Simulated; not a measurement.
# Simulated STM of W(100)-p(2x2)-Gd surface alloy, part 2 of 2

Aim: Tersoff-Hamann images and vacuum spectra of W(100)-p(2x2)-Gd surface alloy.

Plane-wave DFT, LDA, built-in PAW (the session's first sound run).

So far, work function, upper face (eV): step 2 (relaxing the slab) 3.66.

### Step 3. Band densities for the images (continued)

Band density in the ca plane at fractional y = 0.500, with atoms of W and Gd within 0.2 Å of it.

Values in units of 1e-2 Å⁻³, 9 rows by 16 columns, each cell a mean:
```
0.4 1.4 1.0 0.1 0.3 0.3 0.1 0.9 0.8 0.1 0.0 0.0 0.0 0.0 0.0 0.0
0.4 0.8 0.3 0.1 0.1 0.1 0.1 0.2 0.4 0.2 0.0 0.0 0.0 0.0 0.0 0.0
0.4 0.9 0.3 0.1 0.1 0.1 0.1 0.1 0.3 0.1 0.0 0.0 0.0 0.0 0.0 0.0
0.4 1.8 1.1 0.1 0.3 0.3 0.1 0.2 0.6 0.2 0.0 0.0 0.0 0.0 0.0 0.0
0.4 1.5 1.2 0.1 0.4 0.4 0.1 0.2 1.6 0.4 0.0 0.0 0.0 0.0 0.0 0.0
0.4 1.7 0.8 0.1 0.2 0.3 0.1 0.2 0.4 0.1 0.0 0.0 0.0 0.0 0.0 0.0
0.4 0.8 0.2 0.1 0.1 0.1 0.1 0.1 0.3 0.1 0.0 0.0 0.0 0.0 0.0 0.0
0.4 1.0 0.5 0.1 0.2 0.1 0.1 0.4 0.6 0.2 0.0 0.0 0.0 0.0 0.0 0.0
0.4 1.4 1.1 0.1 0.4 0.4 0.1 0.9 0.7 0.1 0.0 0.0 0.0 0.0 0.0 0.0
```
Columns run along c (16.0 Å, from fractional 0.29 to 0.95 of the cell), rows up along a (6.3 Å). Atoms in or near the plane, at fractional coordinates: W at (0.35, 0.00), W at (0.35, 0.50), W at (0.48, 0.00), W at (0.48, 0.50), W at (0.60, 0.00), Gd at (0.63, 0.50).

Band density in the ca plane at fractional y = 0.500, with atoms of W and Gd within 0.2 Å of it.

Ten steps, logarithmic in the rise over the least value, from '0' (0.00 Å⁻³) to '9' (0.13 Å⁻³), each cell a mean:
```
46799997434676764368989876532110000000000000
46899997424566653257888876532110000000000000
46788765323455542135667765432110000000000000
45677653233444443234556665432110000000000000
45677653233444443334456665432110000000000000
46788775323455554434456665432110000000000000
46899996423566665444456776432110000000000000
46799997434676775443468997422110000000000000
45789996434776775443469998422110000000000000
46899997434666665443457886422110000000000000
46788886323455554444456765432110000000000000
46777654333444444334456665432110000000000000
45677643233444443234456665432110000000000000
46777654333444442134566665432110000000000000
46789886423555552146778776432110000000000000
46899997434676763358989876532110000000000000
46789997434666764368988876532110000000000000
```
Columns run along c (16.0 Å, from fractional 0.29 to 0.95 of the cell), rows up along a (6.3 Å). Atoms in or near the plane, at fractional coordinates: W at (0.35, 0.00), W at (0.35, 0.50), W at (0.48, 0.00), W at (0.48, 0.50), W at (0.60, 0.00), Gd at (0.63, 0.50).

By hand: a state at energy E under a flat barrier decays with κ = 0.512 √(barrier in eV) Å⁻¹. For the window at +0.05 V the mean barrier is 3.67 − (+0.03) = 3.64 eV, so κ = 0.98 Å⁻¹ for states at the zone centre; the fit gives 1.01 Å⁻¹. It is larger, as for states with momentum along the surface, which decay faster.

Over the biases and setpoints the corrugation runs from 0.16 to 0.85 Å.

### Step 4. Varying the input

A run with a changed input: it repeats the earlier run that gave the images with kpoints.mp_grid.grid from [10, 10, 1] to [3, 3, 1]; its output block differs too.

input.yaml

```yaml
crystal:
  lattice:
    - [6.32, 0.0, 0.0]
    - [0.0, 6.32, 0.0]
    - [0.0, 0.0, 24.164]
  atoms:
    - { symbol: W, position: [0.0, 0.0, 0.3517629532] }
    - { symbol: W, position: [0.0, 0.5, 0.3517629532] }
    - { symbol: W, position: [0.5, 0.0, 0.3517629532] }
    - { symbol: W, position: [0.5, 0.5, 0.3517629532] }
    - { symbol: W, position: [0.25, 0.25, 0.4171494786] }
    - { symbol: W, position: [0.25, 0.75, 0.4171494786] }
    - { symbol: W, position: [0.75, 0.25, 0.4171494786] }
    - { symbol: W, position: [0.75, 0.75, 0.4171494786] }
    - { symbol: W, position: [0.0, 0.0, 0.4809194595] }
    - { symbol: W, position: [0.0, 0.5, 0.47976446] }
    - { symbol: W, position: [0.5, 0.0, 0.47976446] }
    - { symbol: W, position: [0.5, 0.5, 0.4817955073] }
    - { symbol: W, position: [0.2495548831, 0.2495548831, 0.5465095911] }
    - { symbol: W, position: [0.2495548831, 0.7504451169, 0.5465095911] }
    - { symbol: W, position: [0.7504451169, 0.2495548831, 0.5465095911] }
    - { symbol: W, position: [0.7504451169, 0.7504451169, 0.5465095911] }
    - { symbol: W, position: [0.0, 0.0, 0.6028874941] }
    - { symbol: W, position: [0.0, 0.5, 0.6015555309] }
    - { symbol: W, position: [0.5, 0.0, 0.6015555309] }
    - { symbol: Gd, position: [0.5, 0.5, 0.6339831117], spin: 7.0 }
magnetization:
  spin_polarized: true
kpoints:
  mp_grid: { grid: [3, 3, 1] }
hamiltonian:
  xc: lda
scf:
  occupations: { method: fermi_dirac, width: 0.05 }
  convergence: { dr2_threshold: 1.0e-09 }
  n_extra_bands: 38
efield:
  axis: 3
  dipole_correction: true
  ramp_position: 0.97
  ramp_width: 0.06
output:
  band_densities: [{ e_range: [-0.4, 0] }, { e_range: [0, 0.4] }]
  write_potential: true
  write_density: true
  volumetric_format: npy
```

Started as:

```bash
> dft run input.yaml --threads 4 --pin off --max-ram 12288MiB --backend cpu --events-out ev --progress --plain --runs-dir out
```

It took 43 s on 4 threads of AMD EPYC 9R14 (Zen 4), shared host; peak memory 3.7 GiB; 2.8 min of CPU time.

```
                                                     quantity  this run  earlier run  difference
                               work function, upper face (eV)     3.624        3.665      -0.042
                               work function, lower face (eV)     4.529        4.527      0.0018
                                dipole along the normal (e·Å)    0.1999       0.1903      0.0096
                                            total moment (μB)     7.304        7.312     -0.0072
                               decay constant at -0.4 V (Å⁻¹)    0.9531       0.9753      -0.022
               corrugation at -0.4 V, setpoint from 2.5 Å (Å)    0.4553       0.2956        0.16
corrugation at -0.4 V, setpoint from 2.5 Å, polarised tip (Å)    0.5190       0.3337        0.19
                               decay constant at +0.4 V (Å⁻¹)    0.9885       0.9812      0.0074
               corrugation at +0.4 V, setpoint from 2.5 Å (Å)    0.9277       0.8547       0.073
```

What moves beyond 0.01 in its unit (for the dipole 0.5 % and 5e-5 e·Å, for corrugations under 0.1 Å a tenth of their size): corrugation at -0.4 V, setpoint from 2.5 Å, polarised tip (+0.185 Å), corrugation at -0.4 V, setpoint from 2.5 Å (+0.16 Å), dipole along the normal (+0.00962 e·Å), corrugation at +0.4 V, setpoint from 2.5 Å (+0.0731 Å) and work function, upper face (-0.0418 eV), among others.

The change shows in the results, which are not taken further.

### Step 5. A changed input: scf.lower_state_search = "off"

Another changed input: it repeats the earlier run that gave the images with scf.lower_state_search to off; its output block differs too.

input.yaml, as its differences from that of step 4:

```diff
@@ -29,3 +29,3 @@
 kpoints:
-  mp_grid: { grid: [3, 3, 1] }
+  mp_grid: { grid: [10, 10, 1] }
 hamiltonian:
@@ -36,2 +36,3 @@
   n_extra_bands: 38
+  lower_state_search: "off"
 efield:
```

The job ended after 4.9 min (4 threads; peak memory 8.4 GiB).

Tip height over the top atom over a1 and a2. Constant current at the density 7.830e-04 e/Å^3, sample bias -0.4 V.

Ten even steps from '0' (2.29 Å) to '9' (2.59 Å):
```
00012346788998765421100
00012346788998765432100
11112346789998765432111
11223456789998865432221
22333456789999876543332
44444567899999876554444
55555667899999887665555
66667778899999988776666
77788889999999998888777
88889999999999999998888
99999999999999999999999
99999999999899999999999
88999999999999999999988
88888899999999999988888
77777788999999988877777
66666678899999987766666
44445567899999876655444
33334456789999876544333
22223456789999875433222
11122346789998865432111
00112346789998765432100
00012346788998765421100
00012346788998765421100
```
Columns: a1 from 0 to 0.978; rows upwards: a2 from 0 to 0.978.

Tip height over the top atom over a1 and a2. Constant current at the density 7.693e-04 e/Å^3, sample bias -0.4 V, tip polarisation 0.4 along the up spin.

Ten even steps from '_' (2.28 Å) to '@' (2.61 Å):
```
______..::--==++**##%%%%%%####**==--::..______
______..::--==++**##%%%%%%####**==--::....____
____....::--==++**##%%%%%%%%##**++--::::....__
......::::--==++##%%%%@@%%%%##**++==--::::....
::::::----==++**##%%@@@@@@%%##**++==----::::::
------======++**##%%@@@@@@@@%%##**++====------
====++++++++**##%%@@@@@@@@@@%%##****++++++====
**********####%%%%@@@@@@@@@@@@%%####**********
##########%%%%%%@@@@@@@@@@@@@@@@%%%%##########
####%%%%%%%%@@@@@@@@@@@@@@@@@@@@@@@@%%%%%%####
%%%%%%%%@@@@@@@@@@@@@@@@@@@@@@@@@@@@@@%%%%%%%%
%%%%%%%%@@@@@@@@@@@@@@@@@@@@@@@@@@@@@@@@%%%%%%
%%%%%%%%%%@@@@@@@@@@@@@@@@@@@@@@@@@@@@%%%%%%%%
########%%%%%%@@@@@@@@@@@@@@@@@@@@%%%%%%######
********######%%@@@@@@@@@@@@@@%%%%######******
++++++++****####%%@@@@@@@@@@%%%%##****++++++++
==========++**####%%@@@@@@@@%%##**++++========
----------==++**##%%@@@@@@%%%%##++====--------
::::::::----==**##%%%%@@@@%%##**++==--::::::::
......::::--==++**##%%%%%%%%##**++==--::......
____....::--==++**##%%%%%%%%##**++--::....____
______..::--==++**##%%%%%%####**==--::..______
______..::--==++**##%%%%%%####**==--::..______
```
Columns: a1 from 0 to 0.978; rows upwards: a2 from 0 to 0.978.

Tip height over the top atom over a1 and a2. Constant current at the density 6.653e-04 e/Å^3, sample bias +0.4 V.

Values in Å, 12 rows by 16 columns, each cell a mean:
```
2.43 2.43 2.44 2.46 2.50 2.56 2.61 2.65 2.65 2.63 2.58 2.52 2.47 2.44 2.43 2.43
2.44 2.43 2.43 2.45 2.49 2.54 2.59 2.63 2.63 2.61 2.56 2.50 2.46 2.44 2.43 2.44
2.47 2.46 2.45 2.45 2.47 2.50 2.54 2.57 2.58 2.56 2.52 2.48 2.45 2.45 2.46 2.47
2.54 2.53 2.51 2.49 2.47 2.45 2.45 2.46 2.46 2.45 2.45 2.46 2.48 2.50 2.52 2.53
2.61 2.60 2.58 2.55 2.49 2.41 2.32 2.22 2.21 2.28 2.38 2.47 2.53 2.57 2.60 2.61
2.65 2.65 2.63 2.59 2.51 2.39 2.20 1.95 1.90 2.12 2.33 2.48 2.57 2.61 2.64 2.65
2.64 2.64 2.62 2.58 2.51 2.39 2.22 2.00 1.96 2.15 2.34 2.48 2.56 2.61 2.63 2.64
2.59 2.59 2.57 2.53 2.49 2.42 2.35 2.30 2.29 2.33 2.40 2.46 2.52 2.56 2.58 2.59
2.52 2.51 2.49 2.48 2.47 2.47 2.48 2.49 2.50 2.49 2.47 2.46 2.47 2.49 2.51 2.52
2.46 2.45 2.45 2.45 2.47 2.52 2.56 2.59 2.60 2.57 2.53 2.49 2.45 2.44 2.45 2.46
2.43 2.43 2.43 2.45 2.49 2.55 2.60 2.64 2.64 2.62 2.57 2.51 2.46 2.44 2.43 2.43
2.43 2.43 2.44 2.46 2.51 2.56 2.61 2.65 2.66 2.63 2.58 2.53 2.48 2.45 2.43 2.43
```
Columns: a1 from 0 to 0.978; rows upwards: a2 from 0 to 0.978.

Tip height over the top atom over a1 and a2. Constant current at the density 7.137e-04 e/Å^3, sample bias +0.4 V, tip polarisation 0.4 along the up spin.

Ten even steps from '0' (1.85 Å) to '9' (2.67 Å):
```
66667778999999988776666
66667778999999988776666
66667778899999988776666
66667778899999887776666
77777777889998887777777
77777777888888877777777
88877777777777777777888
88888877766666777788888
99998877655555677888999
99999887643234567889999
99999887642013567899999
99999887541002567899999
99999887642123567899999
99998887654444567889999
99888877666566677888899
88888777777777777778888
77777777788888777777777
77777777888888887777777
77777778889999887777777
66667778899999987776666
66667778899999988776666
66667778999999988776666
66667778999999988776666
```
Columns: a1 from 0 to 0.978; rows upwards: a2 from 0 to 0.978.

```
                                                     quantity  this run  earlier run  difference
                               work function, upper face (eV)     3.665        3.665     -7.1e-6
                               work function, lower face (eV)     4.527        4.527      2.1e-6
                                dipole along the normal (e·Å)    0.1903       0.1903      2.0e-6
                                            total moment (μB)     7.312        7.312     -4.6e-5
                               decay constant at -0.4 V (Å⁻¹)    0.9753       0.9753     -4.9e-8
               corrugation at -0.4 V, setpoint from 2.5 Å (Å)    0.2956       0.2956      3.4e-7
corrugation at -0.4 V, setpoint from 2.5 Å, polarised tip (Å)    0.3337       0.3337      1.8e-7
                               decay constant at +0.4 V (Å⁻¹)    0.9812       0.9812      2.3e-7
               corrugation at +0.4 V, setpoint from 2.5 Å (Å)    0.8547       0.8547      1.9e-6
```

Nothing in the table moves by 0.01 in its unit (for the dipole 0.5 % and 5e-5 e·Å). The run took 22 SCF cycles against 18.

### Step 6. Summary of results

| Property | Result |
| --- | --- |
| work function | 3.67 eV |
| filled states, sample bias -0.05 V, setpoint the mean density at 2.5 Å | corrugation 0.43 Å, highest 1.1 Å off the nearest upper atom (W) |
| filled states, sample bias -0.05 V, setpoint the mean density at 4 Å | corrugation 0.16 Å, highest over W |
| filled states, sample bias -0.4 V, setpoint the mean density at 2.5 Å | corrugation 0.30 Å, highest 1.3 Å off the nearest upper atom (Gd) |
| filled states, sample bias -0.4 V, setpoint the mean density at 4 Å | corrugation 0.22 Å, highest over Gd |
| filled states, sample bias -1.2 V, setpoint the mean density at 2.5 Å | corrugation 0.30 Å, highest 0.8 Å off the nearest upper atom (Gd) |
| filled states, sample bias -1.2 V, setpoint the mean density at 4 Å | corrugation 0.23 Å, highest over Gd |
| empty states, sample bias +0.05 V, setpoint the mean density at 2.5 Å | corrugation 0.63 Å, highest over W |
| empty states, sample bias +0.05 V, setpoint the mean density at 4 Å | corrugation 0.36 Å, highest over W |
| empty states, sample bias +0.4 V, setpoint the mean density at 2.5 Å | corrugation 0.85 Å, highest over W |
| empty states, sample bias +0.4 V, setpoint the mean density at 4 Å | corrugation 0.37 Å, highest over W |
| empty states, sample bias +1.2 V, setpoint the mean density at 2.5 Å | corrugation 0.45 Å, highest over W |
| empty states, sample bias +1.2 V, setpoint the mean density at 4 Å | corrugation 0.36 Å, highest over W |

**Reading.** The bright spots lie over a site between the upper atoms or, by bias and height, over W or, by bias and height, over Gd or, by bias and height, over a point to the side of Gd in the filled states and over W in the empty states, with corrugations from 0.16 to 0.85 Å. Between 3 and 5 Å the density falls as exp(−2κz) with κ from 0.94 to 1.03 Å⁻¹, so the current drops by a factor of 6.5 to 7.9 per ångström. A spin-polarised tip changes the corrugation; over all biases run the largest change is from 0.43 to 0.33 Å. Windows of 0.1 eV or less hold few states of the mesh, so their images are sensitive to sampling. The Tersoff-Hamann model takes an s-wave tip and leaves out forces between tip and sample. Images nearer than 3 Å are at the edge of what it can describe. The in-plane cell was held at the value typed in, not relaxed. The magnetic order is the one reached from the typed start; other orders were not compared. Spin-orbit coupling is left out, which matters for the bands of elements this heavy.

[Logs are printed without paths, hosts, clocks, repeated set-up lines and the standing remarks that a program may print on its own settings, such as how far it seeks lower states.]

[Hosts, paths, dates, database ids (printed as entryN), source tags and the programs' standing remarks are cut or masked in the printed files.]
